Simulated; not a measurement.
# The honeycomb InP monolayer between two gates

How does the honeycomb InP monolayer take up charge from its gate?

Program: an electronic-structure code. Level of theory: plane-wave DFT, PBE-D3(BJ), built-in PAW, in the first sound run; inputs show where later runs differ. Results are calculated unless marked as measured.

### Step 1. The structure

The cell holds 2 atoms: 1 P and 1 In. Its edges and angles: a = 4.250 Å, b = 4.250 Å, c = 32.000 Å, α = 90.0°, β = 90.0°, γ = 120.0°. Vacuum lies along c.

### Step 2. Relaxation

The starting cell is a guess, so the in-plane lattice and the atoms are relaxed first, with the slab cut off from its images along the normal.

The input, input.yaml:

```yaml
crystal:
  lattice:
    - [4.25, 0.0, 0.0]
    - [-2.125, 3.6806079661, 0.0]
    - [0.0, 0.0, 31.9999999995]
  atoms:
    - { symbol: P, position: [0.6666666667, 0.3333333333, 0.4921875] }
    - { symbol: In, position: [0.3333333333, 0.6666666667, 0.5078125] }
  periodic: [true, true, false]
kpoints:
  mp_grid: { grid: [12, 12, 1] }
hamiltonian:
  xc: pbe
  dispersion: d3bj
scf:
  occupations: { method: fermi_dirac, width: 0.05 }
  convergence: { dr2_threshold: 1.0e-09 }
relax:
  f_tol: 0.004
  max_steps: 90
  cell: {}
output:
  write_potential: true
  write_density: true
  volumetric_format: npy
```

Started as:

```
> dft run input.yaml --threads 4 --pin off --max-ram 16384MiB --backend cpu --events-out ev --progress --plain --runs-dir out
```

Numbers of over 12 decimals in the logs are rounded to 6 here.

Log:

```text
Warning: relax.cell: scf.convergence.dr2_threshold = 1e-9 eV is looser than the 1.81405895691e-10 eV advised for a relaxation that steers and ends on the stress (1e-10 eV for each atom of the cell: 2, times the square of relax.cell.stress_2d_tol = 0.05 N/m over 10.5 Å (the atoms' height at the walk's start and 5 Å past either face), 4.762e-2 GPa, over a crystal's default 0.05). What an SCF threshold leaves in a stress goes as its square root, and in the free energy as the threshold itself, and one threshold admits the most on a small cell: [figures from the program's tests cut] Set scf.convergence.dr2_threshold to 1.81405895691e-10 eV or tighter. [rest of the remark cut]
Engine: dft, aarch64-unknown-linux-gnu
Pseudopotentials: kind: paw
Pseudopotential: P, paw, valence charge 5, recommended cutoff 420 eV (normal), P.paw
Pseudopotential: In, paw, valence charge 13, recommended cutoff 420 eV (normal), In.paw
Functional definition: PBE
  parameter kappa = 0.804
  parameter beta = 0.066725
  exchange = pbe_x(kappa = kappa, mu = beta*pi^2/3)
  correlation = pbe_c(beta = beta)
Crystal: 2 atoms, lattice volume = 500.563 Å³
Basis set: ecut = 420 eV, 9737 PW (Γ), exchange–correlation on 60×60×432 points (8 copies of the dense FFT grid, shifted against one another)
Bands: 13, of which v1, the nominal top of the filled ones, is band 9 counted from 1 (8 counted from 0)
Symmetry: 6 space group operations
Space group: P3m1 (ITA 156), of the structure as read, at distance tolerance 7.9e-5 Å
k-points: 19 of 144 (time reversal used)
Non-local potential: P, projectors of the file, l = 0: 2, l = 1: 2, l = 2: 2
Non-local potential: In, projectors of the file, l = 0: 2, l = 1: 2, l = 2: 2, l = 3: 2
PAW form: soft (Blöchl's): semilocal exchange-correlation on the pseudo side does not see the compensation charge
PAW one-centre angular grid: P, 110 points (default); XC on 64 Gauss nodes
PAW one-centre angular grid: In, 590 points (default); XC on 64 Gauss nodes
Initial density: superposition of atomic densities (neutral atoms: chi_scale 0, normalization atom), corrected by the library's trained network
Initial wavefunctions: pseudopotential atomic-orbital guess
Functional: x = pbe(κ = 0.804, μ = 0.219515), c = pbe(β = 0.066725)
SCF iter   1: F=—  HF=-6353.385725 eV  |F-HF|=—  |Δ(HF+E_count)|=         —  Δρ=1.43e-3  dr2=1.66e-2  ethr=1.77e-3  ⟨swp⟩=11.0  Hψ=2341  notcnv=0
preconditioner: auto → none  [insulator: Δε(μ)=0.883 eV  Ē_g=13.777 eV  σ=0.050 eV  W_gap=1.00  n_scr=14 (ndim 8)  ℏωp=7.0 eV  f_vac=0.834  D(μ)=0.00/eV (n_scr^D=0)  ε∞_Penn≈1.3]
SCF iter   2: F=—  HF=-6353.385548 eV  |F-HF|=—  |Δ(HF+E_count)|=   1.76e-4  Δρ=4.94e-4  dr2=1.50e-3  ethr=9.25e-5  ⟨swp⟩=4.1  Hψ=728  notcnv=0
SCF iter   3: F=—  HF=-6353.386548 eV  |F-HF|=—  |Δ(HF+E_count)|=   1.00e-3  Δρ=2.02e-4  dr2=3.06e-4  ethr=8.36e-6  ⟨swp⟩=3.1  Hψ=555  notcnv=0
SCF iter   4: F=—  HF=-6353.386862 eV  |F-HF|=—  |Δ(HF+E_count)|=   3.14e-4  Δρ=6.58e-5  dr2=4.68e-5  ethr=1.70e-6  ⟨swp⟩=3.3  Hψ=525  notcnv=0
SCF iter   5: F=—  HF=-6353.386889 eV  |F-HF|=—  |Δ(HF+E_count)|=   2.67e-5  Δρ=3.97e-5  dr2=5.47e-5  ethr=2.60e-7  ⟨swp⟩=2.6  Hψ=446  notcnv=0
SCF iter   6: F=—  HF=-6353.386879 eV  |F-HF|=—  |Δ(HF+E_count)|=   9.27e-6  Δρ=9.50e-6  dr2=5.00e-7  ethr=2.60e-7  ⟨swp⟩=3.2  Hψ=430  notcnv=0
SCF iter   7: F=—  HF=-6353.386842 eV  |F-HF|=—  |Δ(HF+E_count)|=   3.71e-5  Δρ=3.57e-6  dr2=5.67e-8  ethr=2.78e-9  ⟨swp⟩=3.2  Hψ=510  notcnv=0
SCF iter   8: F=—  HF=-6353.386842 eV  |F-HF|=—  |Δ(HF+E_count)|=   1.48e-8  Δρ=9.02e-7  dr2=4.55e-9  ethr=3.15e-10  ⟨swp⟩=2.5  Hψ=460  notcnv=0
SCF iter   9: F=-6353.386842 eV  HF=-6353.386842 eV  |F-HF|=2.40e-10  |Δ(HF+E_count)|=   5.08e-9  Δρ=1.20e-7  dr2=1.48e-10  ethr=5.56e-12  ⟨swp⟩=11.7  Hψ=1866  notcnv=0
SCF 1 converged in 9 iterations: F = -6353.386842 eV  dr2 = 1.48e-10
  greatest PAW one-centre occupation: 0.982 electrons in one spin orbital (limit 2), on the In atom at site 1 (counted from 0), in its partial waves of l = 2
relax step   1: F+E_penalty+E_count = -6353.38684235 eV  Δ(F+E_penalty+E_count) = +0.000e0 eV  max|allowed force component| = 5.385e-2 eV/Å  Δτ_max = 0.0000 Å  P = -0.800 N/m  Ω = 500.563 Å³  fix = [c, alpha, beta]  reactions: c +0.000 N/m  (9 SCF iters, accepted)
Crystal: 2 atoms, lattice volume = 493.725 Å³
Basis set: ecut = 420 eV, 9593 PW (Γ), exchange–correlation on 60×60×432 points (8 copies of the dense FFT grid, shifted against one another)
Initial density: handed on by an earlier stage of this run
Initial wavefunctions: those handed on with the density
iter 1 solved again at ethr=6.73e-6 eV; its pass at ethr=3.10e-3 eV (dr2=1.21e-3 eV) is discarded
SCF iter   1: F=—  HF=-6353.394905 eV  |F-HF|=—  |Δ(HF+E_count)|=         —  Δρ=3.24e-4  dr2=1.35e-3  ethr=6.73e-6  ⟨swp⟩=3.4  Hψ=2212  notcnv=0
preconditioner: auto → none  [insulator: Δε(μ)=1.058 eV  Ē_g=13.834 eV  σ=0.050 eV  W_gap=1.00  n_scr=16 (ndim 8)  ℏωp=7.1 eV  f_vac=0.831  D(μ)=0.00/eV (n_scr^D=0)  ε∞_Penn≈1.3]
SCF iter   2: F=—  HF=-6353.394710 eV  |F-HF|=—  |Δ(HF+E_count)|=   1.95e-4  Δρ=2.13e-4  dr2=9.97e-4  ethr=6.73e-6  ⟨swp⟩=3.0  Hψ=456  notcnv=0
SCF iter   3: F=—  HF=-6353.394550 eV  |F-HF|=—  |Δ(HF+E_count)|=   1.60e-4  Δρ=8.56e-5  dr2=1.47e-4  ethr=5.54e-6  ⟨swp⟩=3.2  Hψ=435  notcnv=0
SCF iter   4: F=—  HF=-6353.394525 eV  |F-HF|=—  |Δ(HF+E_count)|=   2.51e-5  Δρ=4.01e-5  dr2=7.40e-6  ethr=8.17e-7  ⟨swp⟩=2.7  Hψ=410  notcnv=0
SCF iter   5: F=—  HF=-6353.394531 eV  |F-HF|=—  |Δ(HF+E_count)|=   6.27e-6  Δρ=1.06e-5  dr2=4.23e-7  ethr=4.11e-8  ⟨swp⟩=2.6  Hψ=400  notcnv=0
SCF iter   6: F=—  HF=-6353.394488 eV  |F-HF|=—  |Δ(HF+E_count)|=   4.25e-5  Δρ=1.80e-6  dr2=1.21e-8  ethr=2.35e-9  ⟨swp⟩=2.6  Hψ=437  notcnv=0
SCF iter   7: F=-6353.394488 eV  HF=-6353.394488 eV  |F-HF|=5.44e-10  |Δ(HF+E_count)|=   1.69e-8  Δρ=3.26e-7  dr2=4.43e-10  ethr=5.56e-12  ⟨swp⟩=9.7  Hψ=2137  notcnv=0
SCF 2 converged in 7 iterations: F = -6353.394488 eV  dr2 = 4.43e-10
relax step   2: F+E_penalty+E_count = -6353.39448839 eV  Δ(F+E_penalty+E_count) = -7.646e-3 eV  max|allowed force component| = 1.730e-2 eV/Å  Δτ_max = 0.0005 Å  P = -0.309 N/m  Ω = 493.725 Å³  energy of the carried Pulay correction = +1.615e-4 eV  fix = [c, alpha, beta]  reactions: c -0.000 N/m  (7 SCF iters, accepted)
Crystal: 2 atoms, lattice volume = 489.379 Å³
Basis set: ecut = 420 eV, 9437 PW (Γ), exchange–correlation on 60×60×432 points (8 copies of the dense FFT grid, shifted against one another)
iter 1 solved again at ethr=2.75e-6 eV; its pass at ethr=3.10e-3 eV (dr2=4.94e-4 eV) is discarded
SCF iter   1: F=—  HF=-6353.396014 eV  |F-HF|=—  |Δ(HF+E_count)|=         —  Δρ=2.06e-4  dr2=5.60e-4  ethr=2.75e-6  ⟨swp⟩=3.3  Hψ=2223  notcnv=0
preconditioner: auto → none  [insulator: Δε(μ)=1.138 eV  Ē_g=13.859 eV  σ=0.050 eV  W_gap=1.00  n_scr=16 (ndim 8)  ℏωp=7.1 eV  f_vac=0.831  D(μ)=0.00/eV (n_scr^D=0)  ε∞_Penn≈1.3]
SCF iter   2: F=—  HF=-6353.395941 eV  |F-HF|=—  |Δ(HF+E_count)|=   7.34e-5  Δρ=1.44e-4  dr2=4.58e-4  ethr=2.75e-6  ⟨swp⟩=3.1  Hψ=462  notcnv=0
SCF iter   3: F=—  HF=-6353.395868 eV  |F-HF|=—  |Δ(HF+E_count)|=   7.27e-5  Δρ=5.55e-5  dr2=6.15e-5  ethr=2.55e-6  ⟨swp⟩=3.2  Hψ=421  notcnv=0
SCF iter   4: F=—  HF=-6353.395860 eV  |F-HF|=—  |Δ(HF+E_count)|=   8.70e-6  Δρ=2.59e-5  dr2=3.16e-6  ethr=3.42e-7  ⟨swp⟩=2.8  Hψ=436  notcnv=0
SCF iter   5: F=—  HF=-6353.395862 eV  |F-HF|=—  |Δ(HF+E_count)|=   2.81e-6  Δρ=6.59e-6  dr2=1.41e-7  ethr=1.76e-8  ⟨swp⟩=2.7  Hψ=420  notcnv=0
SCF iter   6: F=—  HF=-6353.395819 eV  |F-HF|=—  |Δ(HF+E_count)|=   4.35e-5  Δρ=1.21e-6  dr2=5.43e-9  ethr=7.85e-10  ⟨swp⟩=2.7  Hψ=453  notcnv=0
SCF iter   7: F=-6353.395819 eV  HF=-6353.395819 eV  |F-HF|=2.13e-10  |Δ(HF+E_count)|=   6.90e-9  Δρ=1.83e-7  dr2=1.50e-10  ethr=5.56e-12  ⟨swp⟩=11.7  Hψ=1887  notcnv=0
SCF 3 converged in 7 iterations: F = -6353.395819 eV  dr2 = 1.50e-10
  Residual-converged pass: ⟨swp⟩=1.1  Hψ=324  notcnv=0  max |occ|·‖R‖ = 7.0e-9 eV (tolerance 1.0e-8 eV)  dr2=1.50e-10  dr2_onsite=9.66e-12  max |Δocc| = 1.2e-22
relax step   3: F+E_penalty+E_count = -6353.39581891 eV  Δ(F+E_penalty+E_count) = -1.331e-3 eV  max|allowed force component| = 4.124e-3 eV/Å  Δτ_max = 0.0012 Å  P = +0.019 N/m  Ω = 489.379 Å³  energy of the carried Pulay correction = +2.653e-4 eV  fix = [c, alpha, beta]  reactions: c +0.000 N/m  (7 SCF iters, accepted)
[...]
relax step   4: F+E_penalty+E_count = -6353.39582180 eV  Δ(F+E_penalty+E_count) = -2.890e-6 eV  max|allowed force component| = 2.177e-4 eV/Å  Δτ_max = 0.0009 Å  P = -0.000 N/m  Ω = 489.560 Å³  energy of the carried Pulay correction = +2.609e-4 eV  fix = [c, alpha, beta]  reactions: c -0.000 N/m  (7 SCF iters, accepted)
Initial wavefunctions: pseudopotential atomic-orbital guess (no wavefunctions were taken with the density)
iter 1 solved again at ethr=5.19e-7 eV; its pass at ethr=3.10e-3 eV (dr2=9.33e-5 eV) is discarded
SCF iter   1: F=—  HF=-6353.395595 eV  |F-HF|=—  |Δ(HF+E_count)|=         —  Δρ=1.17e-5  dr2=1.18e-7  ethr=5.19e-7  ⟨swp⟩=4.9  Hψ=3396  notcnv=0
eigensolver tolerance schedule: the retry pair's looser diagonalisation over-reported the residual by 793.02 of it (diagonalisation noise at 0.15 of the residual, at the tolerance the schedule requests for it); recorded, not acted on — ethr = c·dr2/N_el stays at c = 1.0e-1
preconditioner: auto → none  [insulator: Δε(μ)=1.139 eV  Ē_g=13.850 eV  σ=0.050 eV  W_gap=1.00  n_scr=16 (ndim 8)  ℏωp=7.1 eV  f_vac=0.832  D(μ)=0.00/eV (n_scr^D=0)  ε∞_Penn≈1.3]
SCF iter   2: F=—  HF=-6353.395559 eV  |F-HF|=—  |Δ(HF+E_count)|=   3.54e-5  Δρ=5.25e-6  dr2=2.40e-8  ethr=6.53e-10  ⟨swp⟩=3.6  Hψ=624  notcnv=0
SCF iter   3: F=—  HF=-6353.395559 eV  |F-HF|=—  |Δ(HF+E_count)|=   3.96e-8  Δρ=1.39e-6  dr2=8.88e-9  ethr=1.33e-10  ⟨swp⟩=3.0  Hψ=463  notcnv=0
SCF iter   4: F=—  HF=-6353.395560 eV  |F-HF|=—  |Δ(HF+E_count)|=   2.91e-9  Δρ=6.92e-7  dr2=1.31e-8  ethr=4.93e-11  ⟨swp⟩=2.5  Hψ=443  notcnv=0
SCF iter   5: F=-6353.395559 eV  HF=-6353.395559 eV  |F-HF|=4.87e-10  |Δ(HF+E_count)|=   2.02e-9  Δρ=2.29e-7  dr2=6.75e-10  ethr=5.56e-12  ⟨swp⟩=13.4  Hψ=2304  notcnv=0
SCF 5 converged in 5 iterations: F = -6353.395559 eV  dr2 = 6.75e-10
relax step   5: F+E_penalty+E_count = -6353.39555950 eV  Δ(F+E_penalty+E_count) = +2.623e-4 eV  max|allowed force component| = 2.810e-4 eV/Å  Δτ_max = 0.0000 Å  P = -0.001 N/m  Ω = 489.560 Å³  fix = [c, alpha, beta]  reactions: c -0.000 N/m  stress off target by 7.39e-4 N/m on what of the cell is left free  SCF on the basis re-selected at this cell (its energy is not comparable with the rows above)  (5 SCF iters)
basis re-selected at this cell: Δ(F+E_penalty+E_count) = +2.623e-4 eV, ΔP = -0.000 N/m vs the last step (what re-selecting the basis moved, of the pressure what is left beyond the Pulay correction that the steps carried, after the strain that the cell walked since its last selection, with what the two solves' SCF thresholds leave and, on support functions, any second-order correction that the steps lacked; it is no m [...]
SCF converged after 5 iterations
Free energy (F): -6353.395559 eV
Harris-Foulkes:  -6353.395559 eV  (|F-HF|=4.87e-10)
Internal energy: -6353.395559 eV  (E = F + TS)
E sigma→0 (E₀):  -6353.395559 eV
Entropy (-TS):   -0.000000 eV (-0.000 meV/atom)
Fermi energy:    -4.551684 eV
--- Per-component energies (eV) ---
  E_band       = -263.139797
  E_kinetic    = 310.911723
  E_local      = -15394.084457  (includes V_loc(G=0)·N_el)
  E_nonlocal   = 401.020416
  E_hartree    = 7443.861849
  E_xc         = -275.387274
  E_vxc        = -158.056690  (∫ρ·V_xc dr)
  E_paw        = -4724.113550  (= ΣΔE_a)
  E_vpaw       = -310.654464  (= ΣTr[D̂ρ^β])
  E_aug_tail   = 0.000029  (compensation charges beyond the density's cutoff)
  E_ewald      = 5884.654477
  E_disp       = -0.258771  (pairwise vdW)
  E_smearing   = -0.000000  (= −TS)
  E_closure    = -0.000000  (closes the sum)
  Σ components = -6353.395559   (vs F -6353.395559, Δ=0.00e0)
--- Forces (eV/Å), atoms counted from 1 ---
  atom   1  P     -0.00000000     0.00000000    -0.00028542
  atom   2  In     0.00000000    -0.00000000     0.00027657
  max |Σ_I F_I| component: 8.85e-6 eV/Å
--- 2D stress c σ (N/m, compression-positive) ---
       -0.000739       0.000000      -0.000000
       -0.000000      -0.000739       0.000000
       -0.000000       0.000000      -0.000000
  P = ½ c Tr σ = -0.0007 N/m
--- Band table (eV; the first three rows and the last of 19) ---
  k-point 0: bands = [... 5 lower, -15.2429, -7.1270, -5.3322, -5.3322, -4.0173, -1.6233, -0.3565, -0.1661]
  k-point 1: bands = [... 5 lower, -15.1836, -7.1401, -5.9342, -5.4511, -3.4639, -1.5465, -0.3136, -0.2607]
  k-point 2: bands = [... 5 lower, -15.0094, -7.5257, -6.4536, -5.7417, -2.8514, -1.4434, -0.3273, -0.0333]
  k-point 18: bands = [... 5 lower, -13.7000, -10.3000, -8.0191, -5.1566, -3.0083, 0.2588, 0.3353, 1.6384]
  the weakly bound empty levels are not read free of the cell's end (no_gap_told)
--- Relaxed structure (4 steps of the walk, 4 accepted, 1 SCFs on fresh bases) ---
  F+E_penalty+E_count = -6353.39555950 eV   max|allowed force component| = 2.810e-4 eV/Å   (the final SCF, on the basis selected at the relaxed cell)
  cell:  # Å, volume = 489.5604 Å³
    - [4.203033, 0, 0]
    - [-2.101517, 3.639934, 0]
    - [0, 0, 31.9999999995]
  atoms:
    - { symbol: P, position: [0.666667, 0.333333, 0.492138] }
    - { symbol: In, position: [0.333333, 0.666667, 0.507862] }
```

Run time: 20 s. Hardware: 4 threads of Arm Neoverse V1, shared host; peak memory 0.73 GiB.

Step by step:

```tsv
step	energy less that of the first step (eV)	largest force component (eV/Å)	volume (Å³)
1	0.0000	0.0538	500.56
2	-0.0076	0.0173	493.72
3	-0.0090	0.0041	489.38
4	-0.0090	0.0002	489.56
5*	-0.0087	0.0003	489.56
```

Relaxation steps marked * repeat the geometry before them on a plane-wave basis chosen anew for their cell, so energy and pressure can jump there.

The run keeps the 6 symmetry operations that it works with, so distortions that break them were not tested.

```tsv
cell as run	before	after	change
a (Å)	4.250	4.203	-1.1 %
b (Å)	4.250	4.203	-1.1 %
```

The relaxed structure:

```
P In
1.0
     4.20303    0.00000    0.00000
    -2.10152    3.63993    0.00000
     0.00000    0.00000   32.00000
P In
1 1
Direct
  0.66667 0.33333 0.49214
  0.33333 0.66667 0.50786
```

The lattice constant a goes from 4.250 to 4.203 Å.

[end of part 1 of 3]

[Logs are printed without paths, hosts, clocks, repeated set-up lines and the standing remarks that a program may print on its own settings, such as how far it seeks lower states.]

[Hosts, paths, dates, database ids (printed as entryN), source tags and the programs' standing remarks are cut or masked in the printed files.]

[Maps of the electrostatic potential energy from the program leave out the sawtooth potential of an applied field or a dipole correction, so their vacuum need not be flat; planar profiles and work functions include it.]
